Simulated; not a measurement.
# What other settings do to the phonons of HfSi (model cell, started as zinc blende), part 2 of 2

Which inputs matter for the phonons of HfSi (model cell, started as zinc blende), and which break the run?

DFT r2SCAN, scalar-relativistic, plane waves, PAW.

So far, highest frequency on the path or at a solved wavevector (cm⁻¹): step 3 (response at finite wavevector) 352.

The structure was built from a prototype and need not be the compound's stable phase.

## Step 5: Test: symmetry off

The change under test: symmetry off. The result should not change, only the cost. Against the base run the input also has no typed dielectric and Born tensors and no q mesh.

input.yaml

```yaml
crystal:
  lattice:
    - [0.0, 3.0240707983, 3.0240707983]
    - [3.0240707983, 0.0, 3.0240707983]
    - [3.0240707983, 3.0240707983, 0.0]
  atoms:
    - { symbol: Hf, position: [0.0, 0.0, 0.0] }
    - { symbol: Si, position: [0.25, 0.25, 0.25] }
  symmetry: { detect: false }
kpoints:
  mp_grid: { grid: [12, 12, 12] }
hamiltonian:
  xc: r2scan
scf:
  occupations: { method: fixed }
output:
  eigenvalues: true
phonons:
  method: dfpt
```

On the command line:

```bash
$ dft run input.yaml --threads 4 --pin off --max-ram 7168MiB --backend cpu --events-out ev --progress --plain --runs-dir out
```

Numbers of over 12 decimals in the logs are rounded to 6 here.

The program printed:

```text
[...]
Crystal: 2 atoms, lattice volume = 55.310 Å³
Basis set: ecut = 500 eV, 1411 PW (Γ), exchange–correlation on 160×160×160 points (125 copies of the dense FFT grid, shifted against one another)
Bands: 19, of which v1, the nominal top of the filled ones, is band 15 counted from 1 (14 counted from 0)
Symmetry: 1 space group operations
k-points: 868 of 1728 (time reversal used)
[...]
SCF iter   1: F=—  HF=-16371.208829 eV  |F-HF|=—  |Δ(HF+E_count)|=         —  Δρ=7.25e-3  dr2=3.86e-2  dr2_τ=3.27e-2  ethr=1.77e-3  ⟨swp⟩=5.0  Hψ=66173  notcnv=0  defer=1572
[...]
SCF iter   9: F=-16371.202692 eV  HF=-16371.202692 eV  |F-HF|=3.64e-12  |Δ(HF+E_count)|=  2.60e-10  Δρ=1.09e-7  dr2=5.15e-12  dr2_τ=7.72e-13  ethr=1.00e-12  ⟨swp⟩=7.0  Hψ=96831  notcnv=0
SCF 1 converged in 9 iterations: F = -16371.202692 eV  dr2 = 5.15e-12
[...]
SCF converged after 9 iterations
Free energy (F): -16371.202692 eV
[...]
Internal energy: -16371.202692 eV  (E = F + TS)
E sigma→0 (E₀):  -16371.202692 eV
Fermi energy:    8.785057 eV
[...]
--- Band table (eV; the first three rows and the last of 868) ---
  k-point 0: bands = [... 11 lower, 0.3941, 7.5276, 7.5276, 7.5276, 10.8311, 10.8311, 13.5700, 16.0765]
  k-point 1: bands = [... 11 lower, 0.4724, 7.4024, 7.5644, 7.5644, 10.7913, 10.7913, 13.8014, 15.5972]
  k-point 2: bands = [... 11 lower, 0.6967, 7.0921, 7.6599, 7.6599, 10.7216, 10.7216, 14.1530, 14.7240]
  k-point 867: bands = [... 11 lower, 1.8613, 6.0429, 7.9117, 7.9117, 10.9825, 11.3100, 11.3100, 13.6907]
[...]
k mesh reduced under 1 symmetry operation, with k and −k counted as one. Each operation leaves every solved perturbation unchanged. A smaller set is not used because the run's symmetry group and k mesh have no further operation
  ASR residual: 4.454e-5 → 0.000e0 eV/Å²; symmetrization residual: 4.671e-6 eV/Å²
  ASR residual per site (eV/Å²): 4.45e-5 1.67e-5
  Γ frequencies (cm⁻¹): 0.00 0.00 0.00 305.89 305.89 305.89
  non-analytic LO–TO correction: not included (Born effective charges unavailable; polar crystals: no LO–TO splitting at Γ)
```

Wall time 4.5 min (4 threads of AMD EPYC 9R45, shared host); peak memory 3.7 GiB.

This step gave:

| Item | Value |
| --- | --- |
| sum-rule residual before enforcement | 4.45e-5 eV/Å² |

Without the LO-TO term. Patterns of degenerate modes are one choice out of their space. Modes at Γ, with each element's share of the kinetic energy:

| mode | frequency (cm⁻¹) | symmetry | Hf % | Si % |
| --- | --- | --- | --- | --- |
| 1 | 0.0 | acoustic | 86 | 14 |
| 2 | 0.0 | acoustic | 86 | 14 |
| 3 | 0.0 | acoustic | 86 | 14 |
| 4 | 305.9 | T2 | 14 | 86 |
| 5 | 305.9 | T2 | 14 | 86 |
| 6 | 305.9 | T2 | 14 | 86 |

With symmetry off the modes at Γ move by less than 0.1 cm⁻¹.

## Step 6: Test: SCF threshold 1e-07 eV

The change under test: SCF threshold 1e-07 eV. Left out, the threshold of a response run is 1e-10 eV or tighter, since second derivatives need a tighter ground state than energies do; the typed value is looser. Against the base run the input also has a 2×2×2 q mesh and its own field response in place of the typed tensors.

input.yaml: that of step 5 with these lines changed.

```diff
@@ -8,3 +8,2 @@
     - { symbol: Si, position: [0.25, 0.25, 0.25] }
-  symmetry: { detect: false }
 kpoints:
@@ -15,2 +14,3 @@
   occupations: { method: fixed }
+  convergence: { dr2_threshold: 1.0e-07 }
 output:
@@ -19 +19,10 @@
   method: dfpt
+  dielectric: true
+  rigid_motions: translations
+  qmesh: [2, 2, 2]
+  temperatures: { t_max: 1000, t_step: 50 }
+  qpath:
+    path:
+      - [[0.0, 0.0, 0.0], [-0.5, -0.5, 0.0], [-0.375, -0.375, 0.25]]
+      - [[-0.375, 0.0, 0.375], [0.0, 0.0, 0.0], [0.0, 0.0, 0.5], [-0.5, -0.25, 0.25], [-0.5, -0.5, 0.0]]
+    npoints: 10
```

The program printed:

```text
[...]
Crystal: 2 atoms, lattice volume = 55.310 Å³
Basis set: ecut = 500 eV, 1411 PW (Γ), exchange–correlation on 160×160×160 points (125 copies of the dense FFT grid, shifted against one another)
Bands: 19, of which v1, the nominal top of the filled ones, is band 15 counted from 1 (14 counted from 0)
Symmetry: 24 space group operations
k-points: 280 of 1728 (irreducible under 4 space group operations, time reversal used)
[...]
SCF iter   1: F=—  HF=-16371.208836 eV  |F-HF|=—  |Δ(HF+E_count)|=         —  Δρ=7.25e-3  dr2=3.86e-2  dr2_τ=3.27e-2  ethr=1.77e-3  ⟨swp⟩=5.0  Hψ=21363  notcnv=0  defer=506
[...]
SCF iter   7: F=-16371.202692 eV  HF=-16371.202692 eV  |F-HF|=3.40e-9  |Δ(HF+E_count)|=   2.45e-7  Δρ=2.77e-6  dr2=4.37e-9  dr2_τ=2.66e-10  ethr=3.33e-10  ⟨swp⟩=10.0  Hψ=40379  notcnv=0
SCF 1 converged in 7 iterations: F = -16371.202692 eV  dr2 = 4.37e-9
[...]
Bands: 16, of which v1, the nominal top of the filled ones, is band 15 counted from 1 (14 counted from 0)
k-points: 182 of 1728 (irreducible under 6 space group operations, time reversal used)
[...]
Eigensolver: Dense (182 Hₖ)
SCF iter   1: F=—  HF=-16371.198905 eV  |F-HF|=—  |Δ(HF+E_count)|=         —  Δρ=5.86e-5  dr2=3.13e-7  dr2_τ=6.12e-7  ethr=1.00e-1
[...]
SCF iter   2: F=-16371.198907 eV  HF=-16371.198906 eV  |F-HF|=2.42e-7  |Δ(HF+E_count)|=   1.05e-6  Δρ=2.89e-5  dr2=7.21e-8  dr2_τ=3.25e-8  ethr=1.04e-9
SCF 1 converged in 2 iterations: F = -16371.198907 eV  dr2 = 7.21e-8
[...]
SCF converged after 7 iterations
Free energy (F): -16371.202692 eV
[...]
Internal energy: -16371.202692 eV  (E = F + TS)
E sigma→0 (E₀):  -16371.202692 eV
Fermi energy:    8.785045 eV
[...]
--- Band table (eV; the first three rows and the last of 280) ---
  k-point 0: bands = [... 11 lower, 0.3941, 7.5276, 7.5276, 7.5276, 10.8311, 10.8311, 13.5700, 16.0764]
  k-point 1: bands = [... 11 lower, 0.4723, 7.4024, 7.5644, 7.5644, 10.7914, 10.7914, 13.8014, 15.5972]
  k-point 2: bands = [... 11 lower, 0.6967, 7.0921, 7.6599, 7.6599, 10.7216, 10.7216, 14.1529, 14.7240]
  k-point 279: bands = [... 11 lower, 2.4446, 6.7510, 6.8445, 8.6358, 9.1925, 10.8003, 11.6291, 12.5080]
[...]
ASR residual: 1.895e-3 → 0.000e0 eV/Å²; symmetrization residual: 3.182e-7 eV/Å²
  ASR residual per site (eV/Å²): 1.90e-3 6.86e-4
  Γ frequencies (cm⁻¹): 0.00 0.00 0.00 305.89 305.89 305.89
  ε∞ (high-frequency dielectric tensor):
       20.779962    -0.000000    -0.000000
       -0.000000    20.779962    -0.000000
       -0.000000    -0.000000    20.779962
  ε⁰ (static dielectric tensor: ions relaxed, cell fixed):
       27.588989    -0.000000    -0.000000
       -0.000000    27.588989    -0.000000
       -0.000000    -0.000000    27.588989
  ε⁰ − ε∞ (ionic part):
        6.809027     0.000000     0.000000
        0.000000     6.809027    -0.000000
        0.000000    -0.000000     6.809027
[...]
Born effective charges Z* (e; rows j = field, columns β = displacement):
    site 0:
         4.16870    0.00000    0.00000
         0.00000    4.16870    0.00000
         0.00000    0.00000    4.16870
    site 1:
        -4.16870   -0.00000   -0.00000
        -0.00000   -4.16870   -0.00000
        -0.00000   -0.00000   -4.16870
  Z* charge neutrality: 2.317e-3 e pre-enforcement
[...]
optical modes at Γ without the LO–TO term, one row a degenerate level:
      ω (cm⁻¹)  modes    IR ((D/Å)²/amu)
        305.89      3            49.5650
  optical modes at Γ + LO–TO along q̂ = [1.0000, 0.0000, 0.0000]:
      ω (cm⁻¹)  modes    IR ((D/Å)²/amu)
        305.89      2            33.0433
        352.46      1            16.5217
  optical modes at Γ + LO–TO along q̂ = [0.0000, 1.0000, 0.0000]:
      ω (cm⁻¹)  modes    IR ((D/Å)²/amu)
        305.89      2            33.0433
        352.46      1            16.5217
  optical modes at Γ + LO–TO along q̂ = [0.0000, 0.0000, 1.0000]:
      ω (cm⁻¹)  modes    IR ((D/Å)²/amu)
        305.89      2            33.0433
        352.46      1            16.5217
--- Phonons (arbitrary-q DFPT): 3 irreducible q on the 2×2×2 mesh ---
[...]
interpolated dispersion: 63 rows × 6 modes
[...]
zero-point energy: 0.067376 eV/cell   skipped modes (ω ≤ 0): 3   left out of the sums: 8.57e-5 of the cell's modes: C_V's classical limit lies that fraction below 3 k_B per atom; for a crystal, a wire or a layer, F and S can be off by more, and a phonons.interpolated_qmesh denser along its periods is the remedy for the sampling
```

It took 3.9 min on 4 threads; peak memory 2.7 GiB; 14 min of CPU time.

This step gave:

```
sum-rule residual before enforcement                       : 0.001895 eV/Å²
miss of the charge sum rule                                : 0.002317 e
estimated error of the dielectric tensor                   : 0.09206
estimated error of the Born charges                        : 0.04231 e
lowest frequency on the path                               : 0 cm⁻¹
mean frequency                                             : 181.1 cm⁻¹
Debye temperature (second moment)                          : 410 K
logarithmic mean frequency                                 : 119.1 cm⁻¹
lowest mode on the q mesh (acoustic modes at Γ apart)      : 19.19 cm⁻¹
zero-point energy per atom                                 : 33.69 meV
heat capacity at 300 K                                     : 22.83 J/(mol atoms K)
vibrational entropy at 300 K                               : 40.01 J/(mol atoms K)
edges of the widest gap between branches, on path and mesh : 131.1, 278.3 cm⁻¹
```

Frequencies (cm⁻¹) solved at each irreducible wavevector; negative means imaginary. Frequencies by wavevector, by row:

| q in reciprocal lattice units | star | mode 1 | mode 2 | mode 3 | mode 4 | mode 5 | mode 6 |
| --- | --- | --- | --- | --- | --- | --- | --- |
| 0 0 0 | 1 | 0 | 0 | 0 | 305.9 | 305.9 | 305.9 |
| 0 0 -0.5 | 4 | 19.2 | 19.2 | 111.7 | 296.5 | 296.5 | 330.6 |
| 0 -0.5 -0.5 | 3 | 31.7 | 31.7 | 131.1 | 278.3 | 278.3 | 322.4 |

Without the LO-TO term. Patterns of degenerate modes are one choice out of their space. The modes at Γ (shares of kinetic energy by element, %):

| mode | frequency (cm⁻¹) | symmetry | Hf % | Si % |
| --- | --- | --- | --- | --- |
| 1 | 0.0 | acoustic | 86 | 14 |
| 2 | 0.0 | acoustic | 86 | 14 |
| 3 | 0.0 | acoustic | 86 | 14 |
| 4 | 305.9 | T2 | 14 | 86 |
| 5 | 305.9 | T2 | 14 | 86 |
| 6 | 305.9 | T2 | 14 | 86 |

With SCF threshold 1e-07 eV the modes at Γ move by less than 0.1 cm⁻¹.

The log warns of the k mesh: “the force constants stand on the 12×12×12 k-mesh, whose period is 12.24 times the interband length at k = (0.0000, 0.4167, 0.4167), direct gap 0.486 eV, under 14: take them and everything formed from them as unconverged”.

## Step 7: Results

* highest optical mode at the zone centre (no LO-TO term), base: 306 cm⁻¹
* lowest optical zone-centre mode, base: 306 cm⁻¹
* highest optical mode at the zone centre (no LO-TO term), symmetry off: 306 cm⁻¹
* lowest optical zone-centre mode, symmetry off: 306 cm⁻¹
* highest optical mode at the zone centre (no LO-TO term), SCF threshold 1e-07 eV: 306 cm⁻¹
* lowest optical zone-centre mode, SCF threshold 1e-07 eV: 306 cm⁻¹

**Reading.** With Raman by displacements the run was refused at the start: Raman tensors asked of finite displacements. With symmetry off the modes at Γ move by less than 0.1 cm⁻¹. With SCF threshold 1e-07 eV the modes at Γ move by less than 0.1 cm⁻¹. With the field response the log warns that the k mesh is coarse for the force constants too, so the frequencies may not be converged. The program warns that the interpolation holds no quadrupole term, so branches close to Γ can be off in this crystal. Spin-orbit coupling is left out, which can matter for the heavy elements here. The starting cell was built on a prototype and not taken from a measurement, so the phase need not exist. These are harmonic frequencies at zero temperature: anharmonic shifts, linewidths and thermal expansion are left out.

[Logs are printed without paths, hosts, clocks, repeated set-up lines and the standing remarks that a program may print on its own settings, such as how far it seeks lower states.]

[Hosts, paths, dates, database ids (printed as entryN), source tags and the programs' standing remarks are cut or masked in the printed files.]
